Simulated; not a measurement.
# The 2H-VS2 monolayer between two gates

Wanted: Fermi level and gate voltage of the 2H-VS2 monolayer as it is charged.

Program: an electronic-structure code. Level of theory: plane-wave DFT, PBE-D3(BJ), built-in PAW. Results are calculated unless marked as measured.

### 1. Starting point

The cell holds 3 atoms: 2 S and 1 V. Cell: a = 3.170 Å, b = 3.170 Å, c = 37.448 Å, α = 90.0°, β = 90.0°, γ = 120.0°. Vacuum lies along c.

### 2. Relaxation

The starting cell is a guess, so the in-plane lattice and the atoms are relaxed first, with the slab cut off from its images along the normal.

Contents of input.yaml:

```yaml
crystal:
  lattice:
    - [3.17, 0.0, 0.0]
    - [-1.585, 2.74530053, 0.0]
    - [0.0, 0.0, 37.4484923681]
  atoms:
    - { symbol: S, position: [0.3333333333, 0.6666666667, 0.4566271943] }
    - { symbol: V, position: [0.0, 0.0, 0.5], spin: 1.0 }
    - { symbol: S, position: [0.3333333333, 0.6666666667, 0.5433728057] }
  periodic: [true, true, false]
magnetization:
  spin_polarized: true
kpoints:
  mp_grid: { grid: [12, 12, 1] }
hamiltonian:
  xc: pbe
  dispersion: d3bj
scf:
  occupations: { method: fermi_dirac, width: 0.05 }
  convergence: { dr2_threshold: 1.0e-09 }
relax:
  f_tol: 0.004
  max_steps: 90
  cell: {}
output:
  write_potential: true
  write_density: true
  volumetric_format: npy
```

On the command line:

```console
$ dft run input.yaml --threads 4 --pin off --max-ram 12288MiB --backend cpu --events-out ev --progress --plain --runs-dir out
```

Numbers of over 12 decimals in the logs are rounded to 6 here.

What it wrote:

```text
Warning: relax.cell: scf.convergence.dr2_threshold = 1e-9 eV is looser than the 1.70918209669e-10 eV advised for a relaxation that steers and ends on the stress (1e-10 eV for each atom of the cell: 3, times the square of relax.cell.stress_2d_tol = 0.05 N/m over 13.2 Å (the atoms' height at the walk's start and 5 Å past either face), 3.774e-2 GPa, over a crystal's default 0.05). What an SCF threshold leaves in a stress goes as its square root, and in the free energy as the threshold itself, and one threshold admits the most on a small cell: [figures from the program's tests cut] Set scf.convergence.dr2_threshold to 1.70918209669e-10 eV or tighter. [rest of the remark cut]
Engine: dft, aarch64-unknown-linux-gnu
Pseudopotentials: kind: paw
Pseudopotential: S, paw, valence charge 6, recommended cutoff 420 eV (normal), S.paw
Pseudopotential: V, paw, valence charge 13, recommended cutoff 420 eV (normal), V.paw
Functional definition: PBE
  parameter kappa = 0.804
  parameter beta = 0.066725
  exchange = pbe_x(kappa = kappa, mu = beta*pi^2/3)
  correlation = pbe_c(beta = beta)
Crystal: 3 atoms, lattice volume = 325.899 Å³
Basis set: ecut = 420 eV, 6353 PW (Γ), exchange–correlation on 48×48×512 points (8 copies of the dense FFT grid, shifted against one another)
Bands: 17, of which v1, the nominal top of the filled ones, is band 13 counted from 1 (12 counted from 0)
Symmetry: 12 space group operations
Space group: P-6m2 (ITA 187), of the structure as read, at distance tolerance 6.9e-5 Å
Magnetic group: BNS 187.209 (UNI 1439), of the structure as read, at distance tolerance 6.9e-5 Å
k-points: 19 of 144 (time reversal used)
Non-local potential: S, projectors of the file, l = 0: 2, l = 1: 2, l = 2: 2
Non-local potential: V, projectors of the file, l = 0: 3, l = 1: 2, l = 2: 3, l = 3: 1
PAW form: soft (Blöchl's): semilocal exchange-correlation on the pseudo side does not see the compensation charge
PAW one-centre angular grid: S, 110 points (default); XC on 64 Gauss nodes
PAW one-centre angular grid: V, 590 points (default); XC on 64 Gauss nodes
Initial density: superposition of atomic densities (neutral atoms: chi_scale 0, normalization atom)
Starting moments: Σ|m| = 1 μB on 1 of 3 sites
Initial wavefunctions: pseudopotential atomic-orbital guess
Functional: x = pbe(κ = 0.804, μ = 0.219515), c = pbe(β = 0.066725)
SCF iter   1: F=—  HF=-4720.760770 eV  |F-HF|=—  |Δ(HF+E_count)|=         —  Δρ=1.50e-2 (↑1.50e-2 ↓1.18e-2)  dr2=2.61e0  dr2_m=3.65e-2  M=0.825 μB ∫|m|=0.988 μB  β_m=0.30  ethr=3.10e-3  ⟨swp⟩=15.3  Hψ=6065  notcnv=0
Mixer restart at iter 1: flushing history
preconditioner: auto → LDOS  [metal: Δε(μ)=0.010 eV  Ē_g=7.423 eV  σ=0.050 eV  W_gap=0.05  n_scr=20 (ndim 8)  ℏωp=8.5 eV  f_vac=0.799  D(μ)=1.34/eV (n_scr^D=10)]
spin=Collinear: LDOS preconditioning applied to the charge; magnetization (m = ρ↑ − ρ↓) channel mixes plain (no charge-response kernel on spin).
SCF iter   2: F=—  HF=-4719.910626 eV  |F-HF|=—  |Δ(HF+E_count)|=   8.50e-1  Δρ=7.14e-3 (↑7.14e-3 ↓6.59e-3)  dr2=5.96e-1  dr2_m=1.31e-2  M=0.856 μB ∫|m|=1.031 μB  β_m=0.41  ethr=3.10e-3  ⟨swp⟩=3.6  Hψ=1752  notcnv=0
SCF iter   3: F=—  HF=-4719.737518 eV  |F-HF|=—  |Δ(HF+E_count)|=   1.73e-1  Δρ=2.81e-3 (↑2.11e-3 ↓2.81e-3)  dr2=3.73e-2  dr2_m=3.33e-3  M=0.893 μB ∫|m|=1.080 μB  β_m=0.60  ethr=2.39e-3  ⟨swp⟩=3.2  Hψ=1234  notcnv=0
SCF iter   4: F=—  HF=-4719.784675 eV  |F-HF|=—  |Δ(HF+E_count)|=         —  Δρ=1.59e-3 (↑9.92e-4 ↓1.59e-3)  dr2=4.33e-3  dr2_m=4.44e-3  M=0.960 μB ∫|m|=1.197 μB  β_m=0.60  ethr=1.49e-4  ⟨swp⟩=3.5  Hψ=1716  notcnv=0
SCF iter   5: F=—  HF=-4719.787583 eV  |F-HF|=—  |Δ(HF+E_count)|=   2.91e-3  Δρ=9.68e-4 (↑9.68e-4 ↓7.53e-4)  dr2=3.91e-4  dr2_m=2.12e-3  M=0.973 μB ∫|m|=1.236 μB  β_m=0.80  ethr=1.73e-5  ⟨swp⟩=2.9  Hψ=1279  notcnv=0
SCF iter   6: F=—  HF=-4719.789136 eV  |F-HF|=—  |Δ(HF+E_count)|=   1.55e-3  Δρ=4.84e-4 (↑4.84e-4 ↓4.59e-4)  dr2=7.39e-3  dr2_m=1.46e-5  M=0.980 μB ∫|m|=1.271 μB  β_m=0.80  ethr=1.57e-6  ⟨swp⟩=3.4  Hψ=1658  notcnv=0
SCF iter   7: F=—  HF=-4719.788379 eV  |F-HF|=—  |Δ(HF+E_count)|=         —  Δρ=6.25e-5 (↑6.25e-5 ↓5.75e-5)  dr2=4.11e-5  dr2_m=4.24e-6  M=0.982 μB ∫|m|=1.283 μB  β_m=0.80  ethr=1.57e-6  ⟨swp⟩=3.7  Hψ=1627  notcnv=0
SCF iter   8: F=—  HF=-4719.788388 eV  |F-HF|=—  |Δ(HF+E_count)|=   9.45e-6  Δρ=1.99e-5 (↑1.07e-5 ↓1.99e-5)  dr2=6.30e-7  dr2_m=6.15e-7  M=0.982 μB ∫|m|=1.284 μB  β_m=0.90  ethr=1.65e-7  ⟨swp⟩=3.0  Hψ=1226  notcnv=0
SCF iter   9: F=—  HF=-4719.788390 eV  |F-HF|=—  |Δ(HF+E_count)|=   1.50e-6  Δρ=2.91e-6 (↑2.43e-6 ↓2.91e-6)  dr2=6.86e-8  dr2_m=1.40e-8  M=0.982 μB ∫|m|=1.285 μB  β_m=0.81  ethr=2.52e-9  ⟨swp⟩=3.2  Hψ=1450  notcnv=0
SCF iter  10: F=—  HF=-4719.788390 eV  |F-HF|=—  |Δ(HF+E_count)|=   4.05e-9  Δρ=1.18e-6 (↑1.15e-6 ↓1.18e-6)  dr2=2.35e-8  dr2_m=5.51e-10  M=0.982 μB ∫|m|=1.285 μB  β_m=0.90  ethr=2.75e-10  ⟨swp⟩=3.4  Hψ=1342  notcnv=0
SCF iter  11: F=—  HF=-4719.788390 eV  |F-HF|=—  |Δ(HF+E_count)|=   1.02e-8  Δρ=2.81e-7 (↑2.81e-7 ↓2.07e-7)  dr2=1.32e-9  dr2_m=2.05e-11  M=0.982 μB ∫|m|=1.285 μB  β_m=0.91  ethr=9.38e-11  ⟨swp⟩=2.7  Hψ=1106  notcnv=0
SCF iter  12: F=—  HF=-4719.788390 eV  |F-HF|=—  |Δ(HF+E_count)|=   1.16e-9  Δρ=4.14e-8 (↑4.14e-8 ↓2.66e-8)  dr2=1.92e-11  dr2_m=1.90e-12  M=0.982 μB ∫|m|=1.285 μB  β_m=0.95  ethr=5.30e-12  ⟨swp⟩=3.4  Hψ=1361  notcnv=0
SCF iter  13: F=-4719.788390 eV  HF=-4719.788390 eV  |F-HF|=3.64e-11  |Δ(HF+E_count)|=  5.96e-10  Δρ=4.04e-8 (↑4.04e-8 ↓3.49e-8)  dr2=2.98e-11  dr2_m=8.95e-14  M=0.982 μB ∫|m|=1.285 μB  ethr=1.00e-12  ⟨swp⟩=7.4  Hψ=3948  notcnv=0
SCF 1 converged in 13 iterations: F = -4719.788390 eV  dr2 = 2.98e-11
  greatest PAW one-centre occupation: 1.000 electrons in one spin orbital (limit 2), on the V atom at site 1 (counted from 0), in its partial waves of l = 0
relax step   1: F+E_penalty+E_count = -4719.78838986 eV  Δ(F+E_penalty+E_count) = +0.000e0 eV  max|allowed force component| = 1.925e0 eV/Å  Δτ_max = 0.0000 Å  P = -3.690 N/m  Ω = 325.899 Å³  fix = [c, alpha, beta]  reactions: c +0.000 N/m  (13 SCF iters, accepted)
Crystal: 3 atoms, lattice volume = 336.866 Å³
Basis set: ecut = 420 eV, 6701 PW (Γ), exchange–correlation on 48×48×512 points (8 copies of the dense FFT grid, shifted against one another)
Initial density: handed on by an earlier stage of this run
Starting moments: Σ|m| = 1 μB on 1 of 3 sites; this step starts from the density that it was given
Initial wavefunctions: those handed on with the density
iter 1 solved again at ethr=2.28e-4 eV; its pass at ethr=3.10e-3 eV (dr2=5.70e-2 eV) is discarded
[...]
SCF iter   6: F=—  HF=-4720.071458 eV  |F-HF|=—  |Δ(HF+E_count)|=   1.24e-7  Δρ=5.92e-6 (↑5.92e-6 ↓3.10e-6)  dr2=1.64e-7  dr2_m=2.57e-8  M=0.931 μB ∫|m|=1.111 μB  β_m=0.86  ethr=9.10e-9  ⟨swp⟩=3.1  Hψ=1393  notcnv=0
SCF iter   7: F=—  HF=-4720.071458 eV  |F-HF|=—  |Δ(HF+E_count)|=   2.23e-7  Δρ=1.16e-6 (↑1.15e-6 ↓1.16e-6)  dr2=2.34e-9  dr2_m=2.97e-9  M=0.931 μB ∫|m|=1.111 μB  β_m=0.93  ethr=6.56e-10  ⟨swp⟩=3.1  Hψ=1292  notcnv=0
SCF iter   8: F=—  HF=-4720.071458 eV  |F-HF|=—  |Δ(HF+E_count)|=   1.17e-7  Δρ=4.35e-7 (↑4.35e-7 ↓1.68e-7)  dr2=3.63e-10  dr2_m=2.10e-10  M=0.931 μB ∫|m|=1.111 μB  β_m=0.95  ethr=9.36e-12  ⟨swp⟩=3.6  Hψ=1572  notcnv=0
SCF iter   9: F=-4720.071458 eV  HF=-4720.071458 eV  |F-HF|=6.65e-10  |Δ(HF+E_count)|=   3.93e-9  Δρ=2.87e-7 (↑2.87e-7 ↓1.64e-7)  dr2=6.77e-10  dr2_m=3.03e-11  M=0.931 μB ∫|m|=1.111 μB  ethr=1.45e-12  ⟨swp⟩=8.4  Hψ=4801  notcnv=0
SCF 3 converged in 9 iterations: F = -4720.071458 eV  dr2 = 6.77e-10
relax step   3: F+E_penalty+E_count = -4720.07145795 eV  Δ(F+E_penalty+E_count) = -7.435e-2 eV  max|allowed force component| = 1.067e-1 eV/Å  Δτ_max = 0.0672 Å  P = -1.029 N/m  Ω = 324.478 Å³  energy of the carried Pulay correction = +3.080e-5 eV  fix = [c, alpha, beta]  reactions: c +0.000 N/m  (9 SCF iters, accepted)
[...]
relax step   4: F+E_penalty+E_count = -4720.07524522 eV  Δ(F+E_penalty+E_count) = -3.787e-3 eV  max|allowed force component| = 3.277e-2 eV/Å  Δτ_max = 0.0001 Å  P = -0.197 N/m  Ω = 320.887 Å³  energy of the carried Pulay correction = +1.092e-4 eV  fix = [c, alpha, beta]  reactions: c +0.000 N/m  (9 SCF iters, accepted)
[...]
relax step   5: F+E_penalty+E_count = -4720.07541498 eV  Δ(F+E_penalty+E_count) = -1.698e-4 eV  max|allowed force component| = 1.705e-3 eV/Å  Δτ_max = 0.0013 Å  P = -0.003 N/m  Ω = 320.200 Å³  energy of the carried Pulay correction = +1.243e-4 eV  fix = [c, alpha, beta]  reactions: c +0.000 N/m  (7 SCF iters, accepted)
Initial wavefunctions: pseudopotential atomic-orbital guess (no wavefunctions were taken with the density)
iter 1 solved again at ethr=1.87e-7 eV; its pass at ethr=3.10e-3 eV (dr2=4.68e-5 eV) is discarded
SCF iter   1: F=—  HF=-4720.075275 eV  |F-HF|=—  |Δ(HF+E_count)|=         —  Δρ=4.38e-6 (↑4.26e-6 ↓4.38e-6)  dr2=1.46e-7  dr2_m=2.38e-9  M=0.912 μB ∫|m|=1.072 μB  β_m=0.65  ethr=1.87e-7  ⟨swp⟩=5.6  Hψ=9228  notcnv=0
preconditioner: auto → LDOS  [metal: Δε(μ)=0.008 eV  Ē_g=7.347 eV  σ=0.050 eV  W_gap=0.04  n_scr=18 (ndim 8)  ℏωp=8.6 eV  f_vac=0.811  D(μ)=1.09/eV (n_scr^D=8)]
spin=Collinear: LDOS preconditioning applied to the charge; magnetization (m = ρ↑ − ρ↓) channel mixes plain (no charge-response kernel on spin).
SCF iter   2: F=—  HF=-4720.075271 eV  |F-HF|=—  |Δ(HF+E_count)|=   4.29e-6  Δρ=2.36e-6 (↑2.36e-6 ↓1.67e-6)  dr2=2.67e-8  dr2_m=1.43e-9  M=0.912 μB ∫|m|=1.072 μB  β_m=0.58  ethr=5.86e-10  ⟨swp⟩=3.8  Hψ=1685  notcnv=0
SCF iter   3: F=—  HF=-4720.075271 eV  |F-HF|=—  |Δ(HF+E_count)|=   2.90e-8  Δρ=5.54e-7 (↑5.54e-7 ↓5.48e-7)  dr2=1.91e-9  dr2_m=5.14e-11  M=0.912 μB ∫|m|=1.072 μB  β_m=0.59  ethr=1.07e-10  ⟨swp⟩=2.8  Hψ=1113  notcnv=0
SCF iter   4: F=—  HF=-4720.075271 eV  |F-HF|=—  |Δ(HF+E_count)|=   6.33e-8  Δρ=3.16e-7 (↑3.16e-7 ↓2.41e-7)  dr2=4.42e-10  dr2_m=1.48e-11  M=0.912 μB ∫|m|=1.072 μB  β_m=0.60  ethr=7.64e-12  ⟨swp⟩=3.2  Hψ=1420  notcnv=0
SCF iter   5: F=-4720.075271 eV  HF=-4720.075271 eV  |F-HF|=8.49e-9  |Δ(HF+E_count)|=   2.98e-8  Δρ=1.12e-7 (↑1.12e-7 ↓8.41e-8)  dr2=4.70e-11  dr2_m=3.27e-12  M=0.912 μB ∫|m|=1.072 μB  ethr=1.77e-12  ⟨swp⟩=9.8  Hψ=4963  notcnv=0
SCF 6 converged in 5 iterations: F = -4720.075271 eV  dr2 = 4.70e-11
relax step   6: F+E_penalty+E_count = -4720.07527117 eV  Δ(F+E_penalty+E_count) = +1.438e-4 eV  max|allowed force component| = 1.773e-3 eV/Å  Δτ_max = 0.0000 Å  P = -0.000 N/m  Ω = 320.200 Å³  fix = [c, alpha, beta]  reactions: c +0.000 N/m  stress off target by 3.56e-4 N/m on what of the cell is left free  SCF on the basis re-selected at this cell (its energy is not comparable with the rows above)  (5 SCF iters)
basis re-selected at this cell: Δ(F+E_penalty+E_count) = +1.438e-4 eV, ΔP = +0.002 N/m vs the last step (what re-selecting the basis moved, of the pressure what is left beyond the Pulay correction that the steps carried, after the strain that the cell walked since its last selection, with what the two solves' SCF thresholds leave and, on support functions, any second-order correction that the steps lacked; it is no m [...]
WARN: The output density's exchange-correlation potential varies sharply where the density is thin. Do not read a vacuum level from v_tot or v_xc, or from such a field of the output density. On a cell that repeats whose density bears no net charge and no dipole along the vacuum's axis use v_es (v_loc + v_h of the components); under efield.dipole_correction with no amplitude use v_es + v_field, which holds any externa [...]
SCF converged after 5 iterations
Magnetization: 0.9120 μB (12.9560 up, 12.0440 down)
Absolute magnetization: 1.0716 μB (∫|ρ↑−ρ↓|, with the PAW one-centre terms)
Spin contamination: 0.0166 ħ² per cell (⟨S²⟩ above its minimum at these occupations)
Per-site moments (μB) at R_I (Å): [(-0.022593, 0.969014), (0.742268, 0.969014), (-0.022593, 0.969014)]
Free energy (F): -4720.075271 eV
Harris-Foulkes:  -4720.075271 eV  (|F-HF|=8.49e-9)
Internal energy: -4720.066272 eV  (E = F + TS)
E sigma→0 (E₀):  -4720.070772 eV
Entropy (-TS):   -0.008999 eV (-3.000 meV/atom)
Fermi energy:    -5.935793 eV
--- Per-component energies (eV) ---
  E_band       = -590.767353
  E_kinetic    = 551.104316
  E_local      = -54617.080197  (includes V_loc(G=0)·N_el)
  E_nonlocal   = 10.382510
  E_hartree    = 27006.309690
  E_xc         = -325.299997
  E_vxc        = -341.071376  (∫ρ·V_xc dr)
  E_paw        = -2312.773846  (= ΣΔE_a)
  E_vpaw       = -206.722071  (= ΣTr[D̂ρ^β])
  E_aug_tail   = 0.000268  (compensation charges beyond the density's cutoff)
  E_ewald      = 24968.189357
  E_disp       = -0.898373  (pairwise vdW)
  E_smearing   = -0.008999  (= −TS)
  E_closure    = 0.000000  (closes the sum)
  Σ components = -4720.075271   (vs F -4720.075271, Δ=0.00e0)
--- Forces (eV/Å), atoms counted from 1 ---
  atom   1  S     -0.00000000     0.00000000    -0.00177267
  atom   2  V      0.00000000    -0.00000000     0.00000000
  atom   3  S     -0.00000000     0.00000000     0.00177267
  max |Σ_I F_I| component: 3.01e-17 eV/Å
--- 2D stress c σ (N/m, compression-positive) ---
       -0.000356       0.000000       0.000000
        0.000000      -0.000356       0.000000
        0.000000       0.000000       0.000000
  P = ½ c Tr σ = -0.0004 N/m
--- Band table (eV; the first three rows and the last of 38) ---
  k-point 0 ↑: bands = [... 9 lower, -7.5073, -6.9694, -6.9694, -5.8875, -3.2965, -3.2965, -3.1502, -3.1502]
  k-point 1 ↑: bands = [... 9 lower, -7.7486, -7.1071, -6.8718, -5.9298, -3.5050, -3.4561, -3.2920, -3.1905]
  k-point 2 ↑: bands = [... 9 lower, -7.7779, -7.4393, -6.8961, -6.1084, -3.9740, -3.7319, -3.6379, -2.9528]
  k-point 18 ↓: bands = [... 9 lower, -9.1725, -8.9858, -7.3670, -5.1442, -3.9582, -3.1880, -2.9056, -1.9114]
  the weakly bound empty levels are not read free of the cell's end (no_gap_told)
--- Relaxed structure (5 steps of the walk, 5 accepted, 1 SCFs on fresh bases) ---
  F+E_penalty+E_count = -4720.07527117 eV   max|allowed force component| = 1.773e-3 eV/Å   (the final SCF, on the basis selected at the relaxed cell)
  cell:  # Å, volume = 320.2000 Å³
    - [3.142159, 0.0, 0.0]
    - [-1.571080, 2.721190, 0.0]
    - [0.0, 0.0, 37.4484923681]
  atoms:
    - { symbol: S, position: [0.333333, 0.666667, 0.460147] }
    - { symbol: V, position: [0.0, -2.878355989888598e-17, 0.5] }
    - { symbol: S, position: [0.333333, 0.666667, 0.539853] }
```

The job ended after 37 s (4 threads of Arm Neoverse V1, shared host; peak memory 0.71 GiB; 2.4 min of CPU time).

Step by step:

```csv
step,energy less that of the first step (eV),largest force component (eV/Å),volume (Å³)
1,0.0000,1.9251,325.90
2,-0.2087,0.7220,336.87
3,-0.2831,0.1067,324.48
4,-0.2869,0.0328,320.89
5,-0.2870,0.0017,320.20
6*,-0.2869,0.0018,320.20
```

Relaxation steps marked * repeat the geometry before them on a plane-wave basis chosen anew for their cell, so energy and pressure can jump there.

Forces are held to the 12 operations that the run works with; a distortion that breaks them can't arise in this run.

```csv
cell as run,before,after,change
a (Å),3.170,3.142,-0.9 %
b (Å),3.170,3.142,-0.9 %
```

The atoms that moved most (Å, along periodic axes as changes of fractional coordinates times the final cell, across vacuum about the mean position):

```csv
atom,dx,dy,dz,length
S3,0.000,0.000,-0.132,0.132
S1,0.000,0.000,0.132,0.132
```

Final coordinates:

```xyz
3
Lattice="3.1422 0.0000 0.0000 -1.5711 2.7212 0.0000 0.0000 0.0000 37.4485" Properties=species:S:1:pos:R:3
S     0.0000    1.8141   17.2318
V     0.0000    0.0000   18.7242
S     0.0000    1.8141   20.2167
```

Numbers from this step:

```yaml
energy_at_zero_smearing: -4720.0708 eV
total_moment: 0.9120 μB
site_moments: -0.02259, 0.7423, -0.02259 μB
```

Site moment by atom:

```csv
atom,site moment (μB)
S1,-0.023
V2,0.742
S3,-0.023
```

The lattice constant a goes from 3.170 to 3.142 Å.

[end of part 1 of 4]

[Logs are printed without paths, hosts, clocks, repeated set-up lines and the standing remarks that a program may print on its own settings, such as how far it seeks lower states.]

[Hosts, paths, dates, database ids (printed as entryN), source tags and the programs' standing remarks are cut or masked in the printed files.]

[Maps of the electrostatic potential energy from the program leave out the sawtooth potential of an applied field or a dipole correction, so their vacuum need not be flat; planar profiles and work functions include it.]
